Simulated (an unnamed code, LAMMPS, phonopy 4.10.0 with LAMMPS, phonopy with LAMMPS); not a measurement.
# CuSi3 (Fm-3m): what fitted potentials make of the phonons

Wanted: phonons and thermal properties of CuSi3 (Fm-3m) from fitted potentials, beside DFT.

Calculated with the unnamed code; DFT PBEsol, scalar-relativistic, plane waves, PAW (first level).

Report form: the programs' logs are mostly left out.

The structure was built from a prototype and need not be the compound's stable phase.

## (1) Set-up

The structure is cubic, space group Fm-3m (No. 225). The conventional cell has a = 6.023 Å, b = 6.023 Å, c = 6.023 Å, α = 90.00°, β = 90.00°, γ = 90.00°. Nearest to Cu lie 14 Si at 2.61 to 3.01 Å. Nearest to Si lie 8 Si at 2.61 Å and 6 Cu at 3.01 Å. Si has 4 Cu at 2.61 Å and 4 Si at 2.61 Å nearest. Farther neighbours are not listed.

Structure file:

```cif
data_structure
_symmetry_space_group_name_H-M 'Fm-3m'
_symmetry_Int_Tables_number 225
_cell_length_a 6.0230
_cell_length_b 6.0230
_cell_length_c 6.0230
_cell_angle_alpha 90.000
_cell_angle_beta 90.000
_cell_angle_gamma 90.000
_cell_volume 218.50
loop_
_atom_site_label
_atom_site_type_symbol
_atom_site_symmetry_multiplicity
_atom_site_Wyckoff_symbol
_atom_site_fract_x
_atom_site_fract_y
_atom_site_fract_z
_atom_site_occupancy
Cu1 Cu 4 a 0.00000 0.00000 0.00000 1
Si1 Si 4 b 0.00000 0.50000 0.00000 1
Si2 Si 8 c 0.75000 0.25000 0.75000 1
```

## (2) A probe with smearing

A cheap run with smearing and empty bands tells whether the crystal has a gap, which sets the smearing width and the k meshes later on.

Input file input.yaml:

```yaml
crystal:
  lattice:
    - [-3.01151133, 0.0, 3.01151133]
    - [0.0, 3.01151133, 3.01151133]
    - [-3.01151133, 3.01151133, 0.0]
  atoms:
    - { symbol: Cu, position: [0.0, 0.0, 0.0] }
    - { symbol: Si, position: [0.5, 0.5, 0.5] }
    - { symbol: Si, position: [0.75, 0.75, 0.75] }
    - { symbol: Si, position: [0.25, 0.25, 0.25] }
kpoints:
  mp_grid: { grid: [6, 6, 6] }
hamiltonian:
  xc: pbesol
scf:
  occupations: { method: gaussian, width: 0.1 }
output:
  forces: true
  stress: true
  eigenvalues: true
```

On the command line:

```bash
$ dft run input.yaml --threads 2 --pin off --max-ram 5120MiB --backend cpu --events-out ev --progress --plain --runs-dir out
```

The job ended after 0.74 s (2 threads of Arm Neoverse V1, shared host; peak memory 0.3 GiB).

Worked out from the results:

* pressure: 0.7518 GPa
* volume per atom: 13.66 Å³
* gap on the k-mesh: 0 eV

No gap opens on this mesh, so smearing is kept; the start stands at 0.75 GPa.

## (3) Relaxing the cell and atoms

Harmonic phonons need atoms free of forces, and the cell at zero pressure is wanted, so the reference level first brings cell and atoms to rest.

input.yaml, as its differences from that of step 2:

```diff
@@ -11,3 +11,3 @@
 kpoints:
-  mp_grid: { grid: [6, 6, 6] }
+  mp_grid: { grid: [10, 10, 10] }
 hamiltonian:
@@ -20 +20,10 @@
   eigenvalues: true
+  write_density: true
+  write_potential: true
+  elf: true
+  volumetric_format: npy
+relax:
+  adjacent_minimum: "off"
+  f_tol: 0.005
+  max_steps: 80
+  cell: { stress_tol: 0.05 }
```

Wall time 5 s (2 threads); peak memory 0.36 GiB.

Little changed from the start: no atom moved by 0.005 Å and no cell edge by 0.1 %.

Worked out from the results:

```
pressure : 0.01632 GPa
```

## (4) Tight relaxation

Linear response wants forces and stress near zero, so the relaxation is tightened. Mesh or smearing change with it, which can move the cell a little.

input.yaml, the sections that differ from step 3:

```yaml
crystal:
  lattice:
    - [-3.0119229543, 0.0, 3.0119229543]
    - [0.0, 3.0119229543, 3.0119229543]
    - [-3.0119229543, 3.0119229543, 0.0]
  atoms:
    - { symbol: Cu, position: [0.0, 0.0, 0.0] }
    - { symbol: Si, position: [0.5, 0.5, 0.5] }
    - { symbol: Si, position: [0.75, 0.75, 0.75] }
    - { symbol: Si, position: [0.25, 0.25, 0.25] }
scf:
  occupations: { method: methfessel_paxton, width: 0.15 }
relax:
  adjacent_minimum: "off"
  f_tol: 0.001
  max_steps: 60
  cell: { stress_tol: 0.01 }
# kpoints, hamiltonian, output: as in step 3
```

It took 4.8 s on 2 threads; peak memory 0.36 GiB; 9.2 s of CPU time.

Little changed from the start: no atom moved by 0.005 Å and no cell edge by 0.1 %.

Numbers from this step:

| Property | Result |
| --- | --- |
| pressure | -0.003163 GPa |

The pressure is down to 0.003 GPa, small enough for phonons.

## (5) Linear response in the unnamed code

Linear response needs no supercell and no finite shift, so it serves as the reference.

Input file input.yaml:

```yaml
crystal:
  lattice:
    - [-3.0118476, 0.0, 3.0118476]
    - [0.0, 3.0118476, 3.0118476]
    - [-3.0118476, 3.0118476, 0.0]
  atoms:
    - { symbol: Cu, position: [0.0, 0.0, 0.0] }
    - { symbol: Si, position: [0.5, 0.5, 0.5] }
    - { symbol: Si, position: [0.75, 0.75, 0.75] }
    - { symbol: Si, position: [0.25, 0.25, 0.25] }
kpoints:
  mp_grid: { grid: [8, 8, 8] }
hamiltonian:
  xc: pbesol
scf:
  occupations: { method: fermi_dirac, width: 0.1 }
output:
  eigenvalues: true
phonons:
  method: dfpt
  qmesh: [2, 2, 2]
  temperatures: { t_max: 1000, t_step: 50 }
  qpath:
    path:
      - [[0.0, 0.0, 0.0], [0.0, 0.5, 0.5], [0.0, 0.625, 0.375]]
      - [[-0.375, 0.375, 0.0], [0.0, 0.0, 0.0], [0.0, 0.5, 0.0], [-0.25, 0.5, 0.25], [0.0, 0.5, 0.5]]
    npoints: 12
```

Wall time 66 s (2 threads); peak memory 0.71 GiB.

Numbers from this step:

```yaml
sum_rule_residual_before_enforcement: 2.43e-5 eV/Å²
lowest_frequency_on_the_path: -105.3 cm⁻¹
share_of_modes_beyond_3i_cm_minus1_on_the_dense_interpolated_mesh: 0.2225
highest_optical_zone_centre_mode_no_lo_to_term: 207.7 cm⁻¹
lowest_optical_zone_centre_mode: 133 cm⁻¹
lowest_mode_on_the_q_mesh_acoustic_ones_at_the_zone_centre_apart: -105.3 cm⁻¹
```

Frequencies (cm⁻¹) at each irreducible wavevector; negative means imaginary. Frequencies by wavevector:

```csv
q (fractions),star,mode 1,mode 2,mode 3,mode 4,mode 10,mode 11,mode 12
0 0 0,1,0,0,0,133,207.7,207.7,207.7
0 0 -0.5,4,-81.96,-56.43,-56.43,22.55,224.4,226.8,226.8
0 -0.5 -0.5,3,-105.3,-105.3,56.55,94.69,232.2,247.6,247.6
```

No LO-TO term; unit eigenvectors of the mass-weighted matrix. Modes at Γ, with each element's share of the kinetic energy:

```csv
mode,frequency (cm⁻¹),symmetry,Cu %,Si %
1,0.0,T1u,43,57
2,0.0,T1u,43,57
3,0.0,T1u,43,57
4,133.0,T1u,56,44
5,133.0,T1u,56,44
6,133.0,T1u,56,44
7,164.2,T2g,0,100
8,164.2,T2g,0,100
9,164.2,T2g,0,100
10,207.7,T1u,1,99
11,207.7,T1u,1,99
12,207.7,T1u,1,99
```

Displacements in mode 4 (133.0 cm⁻¹), the largest set to 1:
```
Cu1  0.25  1.00 -0.81
Si2 -0.23 -0.91  0.74
Si3 -0.17 -0.68  0.55
Si4 -0.17 -0.68  0.55
```

Displacements in mode 10 (207.7 cm⁻¹), the largest set to 1:
```
Cu1  0.00  0.02  0.06
Si2  0.00  0.40  1.00
Si3  0.00 -0.23 -0.57
Si4  0.00 -0.23 -0.57
```

The lowest mode on the 2×2×2 mesh, acoustic ones at Γ apart, is imaginary, 105i cm⁻¹.

## (6) The level's own cell, LAMMPS MEAM (Jelinek, AlSiMgCuFe)

A level has its own equilibrium cell, which is sought here. A fitted potential has no electrons, so forces cost next to nothing and the supercell can be larger; its curvature is only as good as its fit.

This step: MEAM (Jelinek, AlSiMgCuFe) interatomic potential (LAMMPS 22 Jul 2025).

Input file relax.py:

```python
import os
import numpy as np
from ase.io import read, write
from ase.calculators.lammpslib import LAMMPSlib
from ase.constraints import FixSymmetry
from ase.optimize import BFGS
from ase.filters import FrechetCellFilter

def calculator(label):
    return LAMMPSlib(lmpcmds=['pair_style meam', 'pair_coeff * * library.meam AlS SiS MgS CuS FeS AlSiMgCuFe.meam CuS SiS'],
                     atom_types={'Cu': 1, 'Si': 2}, lammps_header=['units metal', 'atom_style atomic', 'atom_modify map array sort 0 0'], log_file=label + '.lammps', keep_alive=True)

atoms = read('POSCAR')
atoms.set_constraint(FixSymmetry(atoms, symprec=1e-3))
atoms.calc = calculator('relax')
opt = BFGS(FrechetCellFilter(atoms), trajectory='relax.traj')
if not opt.run(fmax=0.002, steps=80):
    raise RuntimeError('relaxation not converged')
print('cell', atoms.cell.cellpar().round(4), 'volume per atom', round(atoms.get_volume() / len(atoms), 4))
```

Input file POSCAR:

```
Cu Si
 1.0000000000000000
    -3.0118475999813819   -0.0000000000000000    3.0118475999813819
     0.0000000000000000    3.0118475999813819    3.0118475999813819
    -3.0118475999813819    3.0118475999813819   -0.0000000000000000
 Cu  Si 
   1   3
Direct
 -0.0000000000000000  0.0000000000000000 -0.0000000000000000
  0.4999999999999999  0.4999999999999999  0.4999999999999998
  0.7500000000000001  0.7500000000000001  0.7499999999999997
  0.2500000000000000  0.2500000000000000  0.2499999999999999
```

On the command line:

```bash
$ python relax.py
```

Relaxation path:

```csv
step,energy less that of the first step (eV),volume (Å³)
1,0.0000,54.64
2,-0.0753,55.46
3,-0.2354,59.24
4,-0.2371,59.66
5,-0.2371,59.71
```

```csv
"conventional cell, symmetrised",before,after,change
a (Å),6.024,6.204,+3.0 %
b (Å),6.024,6.204,+3.0 %
c (Å),6.024,6.204,+3.0 %
volume (Å³/atom),13.66,14.93,+9.3 %
```

Final coordinates:

```xyz
4
Lattice="-3.1022 0.0000 3.1022 0.0000 3.1022 3.1022 -3.1022 3.1022 0.0000" Properties=species:S:1:pos:R:3 pbc="T T T"
Cu    0.0000    0.0000    0.0000
Si   -3.1022    3.1022    3.1022
Si   -4.6532    4.6532    4.6532
Si   -1.5511    1.5511    1.5511
```

Worked out from the results:

```yaml
volume_per_atom: 14.93 Å³
```

Its volume is 9.3 % above that of the first level.

## (7) Displaced cells, LAMMPS MEAM (Jelinek, AlSiMgCuFe) (own cell)

Moving one atom of a 3×3×3 supercell by 0.03 Å and reading all forces gives a row of force constants; symmetry keeps the number of cells small.

Input file forces.py:

```python
import os
import numpy as np
from ase.io import read, write
from ase.calculators.lammpslib import LAMMPSlib
from glob import glob

def calculator(label):
    return LAMMPSlib(lmpcmds=['pair_style meam', 'pair_coeff * * library.meam AlS SiS MgS CuS FeS AlSiMgCuFe.meam CuS SiS'],
                     atom_types={'Cu': 1, 'Si': 2}, lammps_header=['units metal', 'atom_style atomic', 'atom_modify map array sort 0 0'], log_file=label + '.lammps', keep_alive=True)

forces = []
for name in sorted(glob('POSCAR-*')):
    atoms = read(name, format='vasp')
    atoms.calc = calculator(name.replace('POSCAR', 'disp'))
    forces.append(atoms.get_forces())
    print(name, 'energy', round(atoms.get_potential_energy(), 6), 'eV  largest force', round(float(abs(forces[-1]).max()), 5), 'eV/A', flush=True)
np.save('forces.npy', np.array(forces))
```

Input file POSCAR:

```
Cu Si
 1.0000000000000000
    -3.1021641000000013    0.0000000000000000    3.1021641000000009
     0.0000000000000000    3.1021641000000009    3.1021641000000018
    -3.1021641000000013    3.1021641000000000    0.0000000000000000
 Cu  Si 
   1   3
Direct
 -0.0000000000000000  0.0000000000000000  0.0000000000000000
  0.5000000000000000  0.4999999999999999  0.4999999999999999
  0.7500000000000001  0.7500000000000000  0.7499999999999999
  0.2500000000000000  0.2500000000000000  0.2500000000000000
```

Input file displace.py:

```python
import phonopy
from phonopy.interface.calculator import read_crystal_structure, write_supercells_with_displacements

cell, info = read_crystal_structure('POSCAR', interface_mode='vasp')
ph = phonopy.Phonopy(cell, supercell_matrix=[3, 3, 3], primitive_matrix='P')
ph.generate_displacements(distance=0.03)
write_supercells_with_displacements('vasp', ph.supercell, ph.supercells_with_displacements)
ph.save('phonopy_disp.yaml')
print(len(ph.supercells_with_displacements), 'displaced supercells of', len(ph.supercell), 'atoms')
```

On the command line:

```bash
$ python displace.py
$ python forces.py
```

The largest force components lie between 0.065 and 0.23 eV/Å.

## (8) From forces to phonons, LAMMPS MEAM (Jelinek, AlSiMgCuFe) (own cell)

Forces over shifts give the constants, symmetry fills in the rest, and the drift of the forces is removed so that the acoustic modes vanish at Γ. Only wavevectors that fit the supercell are exact.

Input file phonons.py:

```python
import numpy as np
import phonopy

ph = phonopy.load('phonopy_disp.yaml', produce_fc=False, is_nac=False)
f = np.load('forces.npy')
ph.forces = f - f.mean(axis=1, keepdims=True)
ph.produce_force_constants()
ph.symmetrize_force_constants()
ph.run_mesh([3, 3, 3], is_gamma_center=True)
for q, w, x in zip(ph.mesh.qpoints, ph.mesh.weights, ph.mesh.frequencies):
    print('q', np.round(q, 4), 'weight', w, 'THz', np.round(x, 3))
ph.run_mesh([15, 15, 15], is_gamma_center=True)
ph.run_thermal_properties(temperatures=[100, 300], cutoff_frequency=0.05)
for t, F, S, C in zip(*ph.thermal_properties.thermal_properties):
    print(f'T {t:.0f} K  F {F:.3f} kJ/mol  S {S:.3f} J/K/mol  Cv {C:.3f} J/K/mol')
```

On the command line:

```bash
$ python phonons.py
```

Numbers from this step:

* share of modes beyond 3i cm⁻¹ on the dense interpolated mesh: 0
* mean frequency: 226.5 cm⁻¹
* Debye temperature (second moment): 481 K
* logarithmic mean frequency: 190 cm⁻¹
* lowest frequency on the path: 0 cm⁻¹
* highest optical zone-centre mode (no LO-TO term): 418.9 cm⁻¹
* lowest optical zone-centre mode: 118.8 cm⁻¹
* lowest mode on the q mesh (acoustic ones at the zone centre apart): 64.01 cm⁻¹
* zero-point energy per atom: 42.11 meV
* heat capacity at 300 K: 22.15 J/(mol atoms K)
* vibrational entropy at 300 K: 28.77 J/(mol atoms K)

No LO-TO term; unit eigenvectors of the mass-weighted matrix. The modes at Γ (shares of kinetic energy by element, %):

| mode | frequency (cm⁻¹) | symmetry | Cu % | Si % |
| --- | --- | --- | --- | --- |
| 1 | 0.0 | T1u | 43 | 57 |
| 2 | 0.0 | T1u | 43 | 57 |
| 3 | 0.0 | T1u | 43 | 57 |
| 4 | 118.8 | T1u | 56 | 44 |
| 5 | 118.8 | T1u | 56 | 44 |
| 6 | 118.8 | T1u | 56 | 44 |
| 7 | 347.1 | T2g | 0 | 100 |
| 8 | 347.1 | T2g | 0 | 100 |
| 9 | 347.1 | T2g | 0 | 100 |
| 10 | 418.8 | T1u | 1 | 99 |
| 11 | 418.8 | T1u | 1 | 99 |
| 12 | 418.8 | T1u | 1 | 99 |

Displacements in mode 6 (118.8 cm⁻¹), the largest set to 1:
```
Cu1  0.00  0.17  1.00
Si2  0.00 -0.09 -0.50
Si3  0.00 -0.15 -0.88
Si4  0.00 -0.15 -0.88
```

Displacements in mode 11 (418.8 cm⁻¹), the largest set to 1:
```
Cu1  0.00  0.02 -0.09
Si2  0.00 -0.21  1.00
Si3  0.00  0.08 -0.40
Si4  0.00  0.08 -0.40
```

Frequencies (cm⁻¹) at each irreducible wavevector; negative means imaginary. Frequencies by wavevector:

```
   q (fractions)  star  mode 1  mode 2  mode 3  mode 4  mode 10  mode 11  mode 12
           0 0 0     1       0       0       0   118.8    418.9    418.9    418.9
      0.3333 0 0     8    80.7    80.7   114.6   122.3    373.9    421.7    421.7
 0.3333 0.3333 0     6    90.4    90.4   99.72   116.7    359.5    424.2    424.2
-0.3333 0.3333 0    12   64.01   99.06   109.7     124    371.4    406.8    420.7
```

Phonopy, no LO-TO term. Phonon branches along the path, in cm⁻¹:

```
    point  branch 1  branch 2  branch 3  branch 4  branch 9  branch 10  branch 11  branch 12
        Γ         0         0         0       119       347        419        419        419
  halfway        92        92       104       120       292        382        426        426
        X        23        23        86       126       303        315        421        421
  halfway        36        72        89       124       307        328        419        421
        U        55        97       114       124       291        356        413        421
jump to K        55        97       114       124       291        356        413        421
  halfway        56        79       111       117       320        399        412        419
        Γ         0         0         0       119       347        419        419        419
  halfway        64        64       113       124       320        395        422        422
        L       106       106       107       107       300        349        421        421
  halfway        86        96       111       112       287        378        402        424
        W       104       108       108       122       286        385        385        430
  halfway        71        81        93       122       301        344        412        426
        X        23        23        86       126       303        315        421        421
```

The phonon density of states has structure finer than the step of the table below, so its rows give means over 20 cm⁻¹, whole bins alone (the curve runs from -10 to 452 cm⁻¹). Peaks (cm⁻¹: height): Cu 118.0: 0.0982; Si 83.1: 0.0408, 123.8: 0.0399, 286.6: 0.0696, 423.3: 0.126.

Phonopy on the run's constants, 15x15x15 mesh, Gaussian sigma 3.3 cm-1. Phonon density of states against wavenumber; means over each step; values in 1/cm⁻¹/cell:

```csv
wavenumber (cm⁻¹),Cu,Si
0,1.8e-5,2.7e-5
20,2.5e-4,4.9e-4
40,0.00143,0.00302
60,0.00573,0.0110
80,0.0165,0.0340
100,0.0368,0.0240
120,0.0796,0.0287
140,0.00480,0.0102
160,0.00193,0.0153
180,0.00132,0.0167
200,4.3e-4,0.0131
220,1.8e-4,0.0116
240,1.3e-4,0.0124
260,1.6e-4,0.0215
280,2.5e-4,0.0501
300,7.2e-5,0.0350
320,1.9e-5,0.0110
340,5.1e-5,0.00671
360,7.6e-5,0.0131
380,8.3e-5,0.0249
400,8.6e-5,0.0259
420,2.3e-4,0.0783
440,4.4e-6,0.00320
```

Harmonic thermodynamic functions per atom, summed by phonopy over a mesh off the zone centre; melting is ignored. Thermodynamic functions:

| T (K) | F_vib (meV/atom) | S (J/mol-atom/K) | C_V (J/mol-atom/K) |
| --- | --- | --- | --- |
| 0 | 42.11 | 0 | 0 |
| 50 | 41.72 | 2.729 | 5.912 |
| 100 | 38.68 | 9.043 | 12.57 |
| 200 | 23.24 | 20.27 | 19.52 |
| 300 | -2.38 | 28.77 | 22.15 |
| 400 | -35.72 | 35.31 | 23.28 |
| 500 | -75.14 | 40.58 | 23.85 |
| 600 | -119.5 | 44.95 | 24.17 |
| 700 | -168.1 | 48.7 | 24.37 |
| 800 | -220.3 | 51.96 | 24.5 |
| 900 | -275.7 | 54.85 | 24.59 |
| 1000 | -333.9 | 57.45 | 24.66 |

The highest optical mode at Γ goes from 208 cm⁻¹ in the first level to 419 cm⁻¹, in a cell 9.3 % larger.

## (9) The two compared: unnamed-code PBEsol and LAMMPS MEAM (Jelinek, AlSiMgCuFe) (own cell)

Both runs label their modes, so like is set beside like.

Worked out from the results:

```
root-mean-square difference             : 161.5 cm⁻¹
largest difference                      : 211.1 cm⁻¹
root-mean-square difference on the path : 131.6 cm⁻¹
largest difference on the path          : 210.8 cm⁻¹
```

Optical modes, paired by symmetry label. Frequencies side by side, by row:

```csv
q (reciprocal lattice),mode,unnamed-code PBEsol (cm⁻¹),"LAMMPS MEAM (Jelinek, AlSiMgCuFe) (own cell) (cm⁻¹)"
0 0 0,4,133,118.8
0 0 0,5,133,118.8
0 0 0,6,133,118.8
0 0 0,7,164.2,347.1
0 0 0,8,164.2,347.1
0 0 0,9,164.2,347.1
0 0 0,10,207.7,418.8
0 0 0,11,207.7,418.8
0 0 0,12,207.7,418.8
```

Lines: unnamed-code PBEsol. Phonon branches along the path, in cm⁻¹:

| point | branch 1 | branch 2 | branch 3 | branch 4 | branch 9 | branch 10 | branch 11 | branch 12 |
| --- | --- | --- | --- | --- | --- | --- | --- | --- |
| Γ | 0 | 0 | 0 | 133 | 164 | 208 | 208 | 208 |
| halfway | -50 | -50 | 58 | 58 | 163 | 212 | 232 | 232 |
| X | -105 | -105 | 56 | 95 | 141 | 232 | 248 | 248 |
| halfway | -102 | -98 | 60 | 88 | 170 | 223 | 247 | 251 |
| U | -94 | -76 | -30 | 64 | 196 | 206 | 246 | 251 |
| K | -94 | -76 | -30 | 64 | 196 | 206 | 246 | 251 |
| halfway | -64 | -53 | -40 | 47 | 163 | 224 | 225 | 228 |
| Γ | 0 | 0 | 0 | 133 | 164 | 208 | 208 | 208 |
| halfway | -36 | -36 | -33 | 89 | 172 | 220 | 220 | 220 |
| L | -82 | -56 | -56 | 22 | 179 | 224 | 227 | 227 |
| halfway | -76 | -75 | -68 | 62 | 181 | 222 | 230 | 248 |
| W | -69 | -69 | -60 | 70 | 211 | 219 | 219 | 261 |
| halfway | -98 | -91 | 64 | 70 | 184 | 220 | 240 | 256 |
| X | -105 | -105 | 56 | 95 | 141 | 232 | 248 | 248 |

The same for LAMMPS MEAM (Jelinek, AlSiMgCuFe) (own cell):

```csv
point,branch 1,branch 2,branch 3,branch 4,branch 9,branch 10,branch 11,branch 12
Γ,0,0,0,119,347,419,419,419
X,23,23,86,126,303,315,421,421
U,55,97,114,124,291,356,413,421
K,55,97,114,124,291,356,413,421
Γ,0,0,0,119,347,419,419,419
L,106,106,107,107,300,349,421,421
W,104,108,108,122,286,385,385,430
X,23,23,86,126,303,315,421,421
```

Differences on the mesh leave out the acoustic modes at Γ and count each listed wavevector once.

The two meshes share Γ alone, where the optical modes differ by 211.1 cm⁻¹ at most.

(Continued in part 2 of 3.)

[Host names and launcher messages were left out of these logs when they were recorded.]

[Logs are printed without paths, hosts, clocks, repeated set-up lines and the standing remarks that a program may print on its own settings, such as how far it seeks lower states.]

[Hosts, paths, dates, database ids (printed as entryN), source tags and the programs' standing remarks are cut or masked in the printed files.]
